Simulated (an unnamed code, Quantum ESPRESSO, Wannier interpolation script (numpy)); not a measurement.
# free-standing triangular Fe monolayer, spacing 2.822 A: intrinsic Hall effects, part 2 of 2

How large a transverse current does the Berry curvature of free-standing triangular Fe monolayer, spacing 2.822 A drive, and how does it follow the filling?

unnamed code; PBEsol, plane waves, spinors with spin–orbit coupling; Wannier interpolation.

So far. Step 2 (Self-consistent run): The run ends ferromagnetic, in the typed pattern. Step 3 (Wannier functions): The run wrote the overlaps, projections and energies for the next step.

### Step 4. Berry-phase sums

Level of this step: Wannier interpolation of PBEsol plane-wave DFT on spinors with spin-orbit coupling, norm-conserving fully relativistic potentials; rigid bands, intrinsic parts; majority spin along the axis (Wannier interpolation script (numpy)).

Now the model is summed over the zone. Several meshes show the convergence; the finer ones use the symmetry of the state to skip equivalent points.

A script picks the subspace from the projections, lowers the spread by a short descent, and takes spin and orbital operators from the orthonormalised projections. Pairs of states closer than 0.02 eV are damped in the spin and orbital sums (the key broadening serves the optics alone). Meshes are rounded to multiples of the Wannier mesh, and the results are averaged over the point group, which imposes its zeros and equalities. The tops of the windows are set anew from the energies on the Wannier mesh. The cell holds 14.0 Å along the normal, vacuum included. Logs give S/cm of that cell; tables and results give the sheet's conductance, and components with a current or field along the normal have no meaning. The axis is that of the majority spin, which the programs print as a positive magnetization.

berry.in reads:

```
seed = w
model = projections
fermi_energy = -1.30470
temperature = 300
threads = 2
electrons = 8
moments = -0.000 -0.000 2.868
meshes = 66 66 1  144 144 1  216 216 1
reduce_mesh = true
outer_window = -6.62 34.65
frozen_window = -6.62 1.70
subspace_iterations = 15
spread_steps = 150
start = atomic
broadening = 0.1
plane = -0.5 -0.5 -0.0  1 0 0  0 1 0
plane_points = 61
node_window = 0.2
node_mesh = 14
tight_binding_limit = true
bands_file = bands.tsv
path = 0 0 0  0.49999998 3.18e-08 0  0.33333332 0.33333338 0  0 0 0
check_window = 1.5
```

The run is started by

```
> python berry.py berry.in
```

The program printed:

```text
Wannier interpolation of Berry-phase quantities

 bands 128, functions 18, k-points 36 (6 6 1), neighbours 8
 states in the outer window: 88 to 119; frozen: 10 to 14
 subspace: Omega_I = 14.0244 A^2 after 15 iterations; least singular value of the projections 1.35e-01; spread descent 150 steps; share on the trial orbitals 0.9629
 total spread 19.2093 A^2
   n      centre (A)                     spread (A^2)
   1    0.2075    0.0898    7.8743     1.7194
   2    0.1842    0.0508    6.0743     1.4889
   3    0.2068    0.0895    6.1254     1.7202
   4    0.1836    0.0507    7.9260     1.4906
   5   -0.5743    0.0210    7.0012     1.5078
   6   -0.6031    0.0146    6.9987     1.5433
[...]
sums are averaged over 24 operations of the point group (12 with time reversal)
 Fermi level of the model for 8 electrons at 300 K: -1.3332 eV (-28 meV from the typed one)

 bands on the path within 1.5 eV of the Fermi level: miss against the run's own, r.m.s. 24.9 meV, largest 257 meV (529 levels)
 model ready after 9 s

 anomalous Hall conductivity at the Fermi level (S/cm)
   mesh            T = 0: yz          zx          xy    |  T: yz          zx          xy       seconds   points summed
   66   66    1          0.0         0.0      -283.0  |         0.0         0.0      -225.0       2.3      4356
  144  144    1          0.0         0.0      -303.3  |         0.0         0.0      -233.1       1.2      2196
  216  216    1          0.0         0.0      -301.9  |         0.0         0.0      -232.4       2.4      4572
 mesh 66 66 1: spin Hall z:xy x:yz y:zx     -98.6      -0.3       3.7; orbital     454.6     -81.8     167.9; Nernst   0.000   0.000   0.459
 mesh 144 144 1: spin Hall z:xy x:yz y:zx    -101.9      -0.3       3.6; orbital     453.9     -81.1     166.8; Nernst   0.000   0.000   0.515
 mesh 216 216 1: spin Hall z:xy x:yz y:zx    -101.3      -0.3       3.6; orbital     453.7     -81.0     166.7; Nernst   0.000   0.000   0.499
 without the off-diagonal position elements, mesh 144 144 1, at T:         0.0         0.0      -229.8
 largest part removed by the averaging on the shifted mesh 66 66 1 (noise of model and mesh): ahc 0, shc 2, ohc 4

 at the Fermi level, T = 300 K: states below 8.000, density of states 1.646 /eV a cell
 anomalous Nernst conductivity yz zx xy (A/(m K)):     0.000     0.000     0.499
 plasma energies xx yy zz (eV):    3.632    3.632    0.000
 spin moment of the model (muB):    0.000    0.000    3.156
 orbital moment about the atoms (muB):   0.0000   0.0000   0.1104
 spin Hall conductivity ((hbar/e) S/cm); rows current, columns field
   x         0.0        0.0        0.0
             0.0        0.0       -0.3
             0.0       -3.6        0.0
   y         0.0        0.0        0.3
             0.0        0.0        0.0
             3.6        0.0        0.0
   z         0.0     -101.3        0.0
           101.3        0.0        0.0
             0.0        0.0        0.0
 orbital (atom-centred) Hall conductivity ((hbar/e) S/cm); rows current, columns field
   x         0.0        0.0        0.0
             0.0        0.0      -81.0
             0.0     -166.7        0.0
   y         0.0        0.0       81.0
             0.0        0.0        0.0
           166.7        0.0        0.0
   z         0.0      453.7        0.0
          -453.7        0.0        0.0
             0.0        0.0        0.0
[...]
curvature map on 61 x 61 points: largest |Omega| x y z (A^2)        0.1        0.2     1576.7

 touching points of neighbouring bands within 0.2 eV: 3 found (0 s; the search isn't exhaustive)
    k (fractional)              lower band  E-EF (eV)  Chern number
  -0.0155  -0.1262   0.0000        8       0.169 line or unresolved
  -0.3432   0.4457   0.0000        8       0.129 line or unresolved
   0.4485  -0.3495   0.0000        8       0.194 line or unresolved

 done after 17 s
```

Run time: 17 s. Hardware: 2 threads of Arm Neoverse N1, shared host; peak memory 0.39 GiB.

Counting electrons on the dense mesh moves the Fermi energy by -28 meV from the typed one; the mesh and smearing of the self-consistent run and the miss of the model all enter. All sums of the script use the moved value.

The model follows the run's bands within 1.5 eV of the Fermi energy to 25 meV r.m.s. and 257 meV at worst, inside the 50 and 400 meV that were set as limits.

Wannier model against the run's bands. Electronic bands along the path, in eV, zero at the Fermi level of the self-consistent run; # counts the bands kept:

| point | #4 | #5 | #6 | #7 | #8 | #9 | #10 | #11 |
| --- | --- | --- | --- | --- | --- | --- | --- | --- |
| Γ | -2.52 | -2.40 | -2.07 | -2.00 | 0.03 | 0.30 | 0.31 | 0.41 |
| 0.53 of the way | -2.79 | -2.27 | -2.14 | -1.85 | -0.34 | -0.14 | 0.58 | 0.97 |
| M | -2.23 | -1.49 | -1.31 | -0.60 | 0.84 | 1.01 | 1.31 | 1.33 |
| 0.53 of the way | -2.44 | -1.95 | -1.02 | -0.44 | 0.28 | 0.50 | 1.05 | 2.79 |
| K | -2.66 | -2.56 | -0.40 | -0.35 | -0.04 | 0.01 | 1.08 | 5.74 |
| 0.47 of the way | -2.55 | -2.32 | -2.24 | -1.20 | -0.34 | -0.32 | 0.67 | 0.81 |
| Γ | -2.52 | -2.40 | -2.07 | -2.00 | 0.03 | 0.30 | 0.31 | 0.41 |

The same for DFT:

| point | #4 | #5 | #6 | #7 | #8 | #9 | #10 | #11 |
| --- | --- | --- | --- | --- | --- | --- | --- | --- |
| Γ | -2.52 | -2.40 | -2.07 | -2.00 | 0.03 | 0.30 | 0.31 | 0.41 |
| M | -2.23 | -1.49 | -1.31 | -0.60 | 0.84 | 1.01 | 1.31 | 1.33 |
| K | -2.66 | -2.56 | -0.40 | -0.35 | -0.04 | 0.01 | 1.08 | 4.70 |
| Γ | -2.52 | -2.40 | -2.07 | -2.00 | 0.03 | 0.30 | 0.31 | 0.41 |

On the meshes from coarse to fine the Hall conductance at 300 K reads -0.813, -0.842 and -0.840 e²/h. The last step changes it by under 1 %, so at the Fermi energy the sum has settled for this model.

On the meshes from coarse to fine the spin Hall component z:xy at 300 K reads -0.356, -0.368 and -0.366 (hbar/e) e²/h. The last step changes it by under 1 %, so at the Fermi energy the sum has settled for this model.

T = 300 K, mesh [216, 216, 1]. Anomalous Hall conductivity, xy against shift of the Fermi energy, zero at the neutral filling:

| shift of the Fermi energy (eV) | anomalous Hall conductivity, xy (e²/h) |
| --- | --- |
| -1.50 | -0.613 |
| -1.40 | -0.383 |
| -1.30 | -0.287 |
| -1.20 | -0.239 |
| -1.10 | -0.215 |
| -1.00 | -0.209 |
| -0.90 | -0.224 |
| -0.80 | -0.276 |
| -0.65 | -0.678 |
| -0.55 | -1.62 |
| -0.45 | -0.393 |
| -0.35 | 0.075 |
| -0.25 | -0.103 |
| -0.15 | -0.242 |
| -0.05 | -0.574 |
| 0.00 | -0.84 |
| 0.05 | -0.79 |
| 0.15 | -0.653 |
| 0.25 | -0.777 |
| 0.35 | -0.941 |
| 0.45 | -0.913 |
| 0.55 | -0.631 |
| 0.65 | -0.474 |
| 0.80 | -0.144 |
| 0.90 | -0.087 |
| 1.00 | -0.317 |
| 1.10 | 0.235 |
| 1.20 | 0.468 |
| 1.30 | 0.149 |
| 1.40 | 0.044 |
| 1.50 | 0.009 |

T = 300 K, mesh [216, 216, 1]. Spin Hall conductivity, z:xy against shift of the Fermi energy, zero at the neutral filling:

shift of the Fermi energy (eV), spin Hall conductivity, z:xy ((hbar/e) e²/h) and a bar from the least value:
```
    -1.50      0.270 ##############################
    -1.40      0.150 ###########################
    -1.30      0.094 #########################
    -1.20      0.059 ########################
    -1.10      0.033 #######################
    -1.00      0.009 #######################
    -0.90     -0.017 ######################
    -0.80     -0.058 #####################
    -0.65     -0.276 ###############
    -0.55     -0.815 
    -0.45     -0.391 ############
    -0.35      0.145 ###########################
    -0.25      0.010 #######################
    -0.15     -0.079 ####################
    -0.05     -0.241 ################
     0.00     -0.366 ############
     0.05     -0.344 #############
     0.15     -0.272 ###############
     0.25     -0.319 ##############
     0.35     -0.423 ###########
     0.45     -0.372 ############
     0.55     -0.199 #################
     0.65     -0.141 ###################
     0.80     -0.124 ###################
     0.90     -0.095 ####################
     1.00     -0.113 ###################
     1.10      0.138 ##########################
     1.20      0.237 #############################
     1.30      0.086 #########################
     1.40      0.033 #######################
     1.50      0.015 #######################
```

Sign(Ω) log10(1 + |Ω|/Å²), Ω along z of the filled states over k along [1.0, 0.0, 0.0] and k along [0.0, 1.0, 0.0].

Ten even steps from '0' (-0.03) to '9' (1.90), each cell a mean:
```
000000000000000000000000000000
000000000000000000000111110000
000000000000000000000123321000
000000000000000000000114962100
000000000000000000000012563100
000000000110110000000001122100
000000011000000000000000011000
000000010000000001000000000000
000000010000000000010000000000
000000010000000000001000000000
000000000000000000000000000000
000000000000000000000000000000
000000000100000000000010000000
000000000010000000000010000000
000000000001100000000010000000
001110000000000000000110000000
011221100000000011111000000000
001365210000000000000000000000
001269421000000000000000000000
000123311000000000000000000000
000011110000000000000000000000
000000000000000000000000000000
```
Columns: k along [1.0, 0.0, 0.0] from -0.5 to 0.5; rows upwards: k along [0.0, 1.0, 0.0] from -0.5 to 0.5.

### Step 5. Another try

The frozen window is ended under the Fermi energy on purpose, to show what it protects.

berry.in reads:

```
seed = w
model = projections
fermi_energy = -1.30470
temperature = 300
threads = 2
electrons = 8
moments = -0.000 -0.000 2.868
meshes = 66 66 1  144 144 1
reduce_mesh = true
outer_window = -6.62 34.65
subspace_iterations = 15
spread_steps = 150
start = atomic
broadening = 0.1
frozen_window = -6.62 -2.80
bands_file = bands.tsv
path = 0 0 0  0.49999998 3.18e-08 0  0.33333332 0.33333338 0  0 0 0
check_window = 1.5
```

The run is started by

```
> python berry.py berry.in
```

The program printed:

```text
Wannier interpolation of Berry-phase quantities

 bands 128, functions 18, k-points 36 (6 6 1), neighbours 8
 states in the outer window: 88 to 119; frozen: 4 to 7
 subspace: Omega_I = 11.7268 A^2 after 15 iterations; least singular value of the projections 1.35e-01; spread descent 47 steps; share on the trial orbitals 0.9447
 total spread 19.5751 A^2
   n      centre (A)                     spread (A^2)
   1    0.0000    0.0000    7.0010     1.7298
   2    0.0000    0.0000    6.9990     1.8282
   3    0.0000    0.0000    6.9989     1.8729
   4    0.0000    0.0000    7.0011     1.9148
   5    0.0000    0.0000    7.0000     1.8032
   6    0.0000    0.0000    7.0000     1.8701
[...]
sums are averaged over 24 operations of the point group (12 with time reversal)
 Fermi level of the model for 8 electrons at 300 K: -1.0167 eV (+288 meV from the typed one)

 bands on the path within 1.5 eV of the Fermi level: miss against the run's own, r.m.s. 191.9 meV, largest 708 meV (498 levels)
 model ready after 7 s

 anomalous Hall conductivity at the Fermi level (S/cm)
   mesh            T = 0: yz          zx          xy    |  T: yz          zx          xy       seconds   points summed
   66   66    1          0.0         0.0      -327.9  |         0.0         0.0      -284.1       2.3      4356
  144  144    1          0.0         0.0      -330.0  |         0.0         0.0      -284.6       1.2      2196
 mesh 66 66 1: spin Hall z:xy x:yz y:zx    -126.7       0.4      12.4; orbital     537.3     -98.2     108.0; Nernst   0.000   0.000   0.239
 mesh 144 144 1: spin Hall z:xy x:yz y:zx    -126.8       0.4      12.9; orbital     537.7     -98.3     108.2; Nernst   0.000   0.000   0.248
 largest part removed by the averaging on the shifted mesh 66 66 1 (noise of model and mesh): ahc 0, shc 0, ohc 0

 at the Fermi level, T = 300 K: states below 8.002, density of states 2.251 /eV a cell
 anomalous Nernst conductivity yz zx xy (A/(m K)):     0.000     0.000     0.248
 plasma energies xx yy zz (eV):    3.618    3.618    0.000
 spin moment of the model (muB):    0.000    0.000    3.175
 orbital moment about the atoms (muB):   0.0000   0.0000   0.1927
 spin Hall conductivity ((hbar/e) S/cm); rows current, columns field
   x         0.0        0.0        0.0
             0.0        0.0        0.4
             0.0      -12.9        0.0
   y         0.0        0.0       -0.4
             0.0        0.0        0.0
            12.9        0.0        0.0
   z         0.0     -126.8        0.0
           126.8        0.0        0.0
             0.0        0.0        0.0
 orbital (atom-centred) Hall conductivity ((hbar/e) S/cm); rows current, columns field
   x         0.0        0.0        0.0
             0.0        0.0      -98.3
             0.0     -108.2        0.0
   y         0.0        0.0       98.3
             0.0        0.0        0.0
           108.2        0.0        0.0
   z         0.0      537.7        0.0
          -537.7        0.0        0.0
             0.0        0.0        0.0
[...]
done after 11 s
```

Run time: 11 s. Hardware: 2 threads; peak memory 0.39 GiB.

This step gave:

```yaml
gauge_invariant_spread: 11.73 Å²
miss_along_the_path_near_the_fermi_energy_r_m_s: 0.1919 eV
miss_along_the_path_near_the_fermi_energy_largest: 0.7080 eV
total_spread: 19.58 Å²
```

The miss along the path goes from 25 to 192 meV r.m.s. This model isn't held to the run's states at the Fermi energy, so its sums don't count.

### Step 6. A variant

One choice of the model is changed to see whether the results hang on it: a narrow outer window.

berry.in, as its differences from that of step 5:

```diff
@@ -9,3 +9,3 @@
 reduce_mesh = true
-outer_window = -6.62 34.65
+frozen_window = -6.62 1.70
 subspace_iterations = 15
@@ -14,3 +14,3 @@
 broadening = 0.1
-frozen_window = -6.62 -2.80
+outer_window = -6.62 7.84
 bands_file = bands.tsv
```

The run is started by

```
> python berry.py berry.in
```

The program printed:

```text
Wannier interpolation of Berry-phase quantities

 bands 128, functions 18, k-points 36 (6 6 1), neighbours 8
 states in the outer window: 18 to 24; frozen: 10 to 14
 subspace: Omega_I = 31.3376 A^2 after 15 iterations; least singular value of the projections 7.38e-13; spread descent 150 steps; share on the trial orbitals 0.9711
 total spread 76.9713 A^2
   n      centre (A)                     spread (A^2)
   1    0.0045   -0.0098    6.8535     6.5876
   2    0.0055   -0.0059    6.9851     6.5309
   3    0.0007   -0.0006    6.8753     4.9343
   4   -0.0069   -0.0058    7.1975     5.6426
   5    0.0215   -0.1065    7.4361    11.3571
   6    0.0589   -0.0852    6.5658    11.0429
[...]
sums are averaged over 24 operations of the point group (12 with time reversal)
 Fermi level of the model for 8 electrons at 300 K: -1.3133 eV (-9 meV from the typed one)

 bands on the path within 1.5 eV of the Fermi level: miss against the run's own, r.m.s. 55.1 meV, largest 339 meV (523 levels)
 model ready after 6 s

 anomalous Hall conductivity at the Fermi level (S/cm)
   mesh            T = 0: yz          zx          xy    |  T: yz          zx          xy       seconds   points summed
   66   66    1          0.0         0.0      -186.0  |         0.0         0.0      -141.1       2.3      4356
  144  144    1          0.0         0.0      -100.5  |         0.0         0.0        10.7       1.2      2196
 mesh 66 66 1: spin Hall z:xy x:yz y:zx    -122.6       2.2       3.7; orbital     569.7     -39.1      51.3; Nernst   0.000   0.000   0.110
 mesh 144 144 1: spin Hall z:xy x:yz y:zx    -112.2       0.7       6.8; orbital     552.2     -42.1      62.1; Nernst   0.000   0.000   1.058
 largest part removed by the averaging on the shifted mesh 66 66 1 (noise of model and mesh): ahc 3, shc 312, ohc 94

 at the Fermi level, T = 300 K: states below 8.001, density of states 2.413 /eV a cell
 anomalous Nernst conductivity yz zx xy (A/(m K)):     0.000     0.000     1.058
 plasma energies xx yy zz (eV):    3.658    3.658    0.000
 spin moment of the model (muB):    0.000    0.000    3.116
 orbital moment about the atoms (muB):   0.0000   0.0000   0.0858
 spin Hall conductivity ((hbar/e) S/cm); rows current, columns field
   x         0.0        0.0        0.0
             0.0        0.0        0.7
             0.0       -6.8        0.0
   y         0.0        0.0       -0.7
             0.0        0.0        0.0
             6.8        0.0        0.0
   z         0.0     -112.2        0.0
           112.2        0.0        0.0
             0.0        0.0        0.0
 orbital (atom-centred) Hall conductivity ((hbar/e) S/cm); rows current, columns field
   x         0.0        0.0        0.0
             0.0        0.0      -42.1
             0.0      -62.1        0.0
   y         0.0        0.0       42.1
             0.0        0.0        0.0
            62.1        0.0        0.0
   z         0.0      552.2        0.0
          -552.2        0.0        0.0
             0.0        0.0        0.0
[...]
done after 10 s
```

Wall time 10 s (2 threads); peak memory 0.39 GiB; 14 s of CPU time.

Read from the output:

```
gauge-invariant spread                             : 31.34 Å²
miss along the path near the Fermi energy, r.m.s.  : 0.05506 eV
miss along the path near the Fermi energy, largest : 0.3394 eV
total spread                                       : 76.97 Å²
```

The miss along the path goes from 25 to 55 meV r.m.s. That is beyond the limits, so its sums don't count.

### Step 7. A check by hand

The log gives -232.4 S/cm for a cell 14.00 Å high. A sheet's conductance is that value times the height: -232.4 S/cm × 14.00×10⁻⁸ cm = -3.254×10⁻⁵ S. One quantum is e²/h = 3.874×10⁻⁵ S, so the sheet carries -0.840 e²/h, whatever the vacuum.

### Step 8. Summary of results

```json
{
  "state": "ferromagnetic",
  "anomalous Hall conductivity at 300 K, σ_xy": "-0.84 e²/h",
  "anomalous Nernst conductivity at 300 K": "0.70 nA/K, in doubt",
  "spin Hall conductivity z:xy (spin:current,field) at 300 K": "-0.366 (hbar/e) e²/h",
  "Wannier functions": "18, miss along the path 25 meV r.m.s. near the Fermi energy"
}
```

**Reading.** At 300 K the intrinsic Hall conductivity of the sheet is -0.84 e²/h. The spin Hall conductivity z:xy is -0.366 (hbar/e) e²/h. In doubt: the Nernst value (not checked against a second model). A shift of the Fermi energy by ±0.1 eV moves the largest component between -0.84 and -0.347 e²/h, so doping, disorder or another functional can change it much. Leaving out the off-diagonal position elements (the tight-binding limit) moves the Hall vector by 1.4 %. The curvature is concentrated in small spots (up to 1577 Å² on the map), which is why the sums need dense meshes. In the results only the spin Hall component with the spin along the moments is given; where spin–orbit splittings are small, it also hangs on the damping of close pairs (0.02 eV here). Only the intrinsic part is computed; wherever there are carriers, scattering adds side-jump and skew parts of either sign. The typed magnetic state was kept; it was not shown to be the lowest, and a real sample may order otherwise. The atoms were not relaxed.

[Logs and program files are shortened in this print: banners, set-up blocks, solver, clock and traceback lines can be left out without a mark of their own.]

[Logs are printed without paths, hosts, clocks, repeated set-up lines and the standing remarks that a program may print on its own settings, such as how far it seeks lower states.]

[Hosts, paths, dates, database ids (printed as entryN), source tags and the programs' standing remarks are cut or masked in the printed files.]

[Where a cell is said to come from a database of computed structures, the database is the Materials Project.]

[Lattice constants of own cells that a recipe calls measured were typed without a cited source.]

[This study's Quantum ESPRESSO runs used version 7.5.]
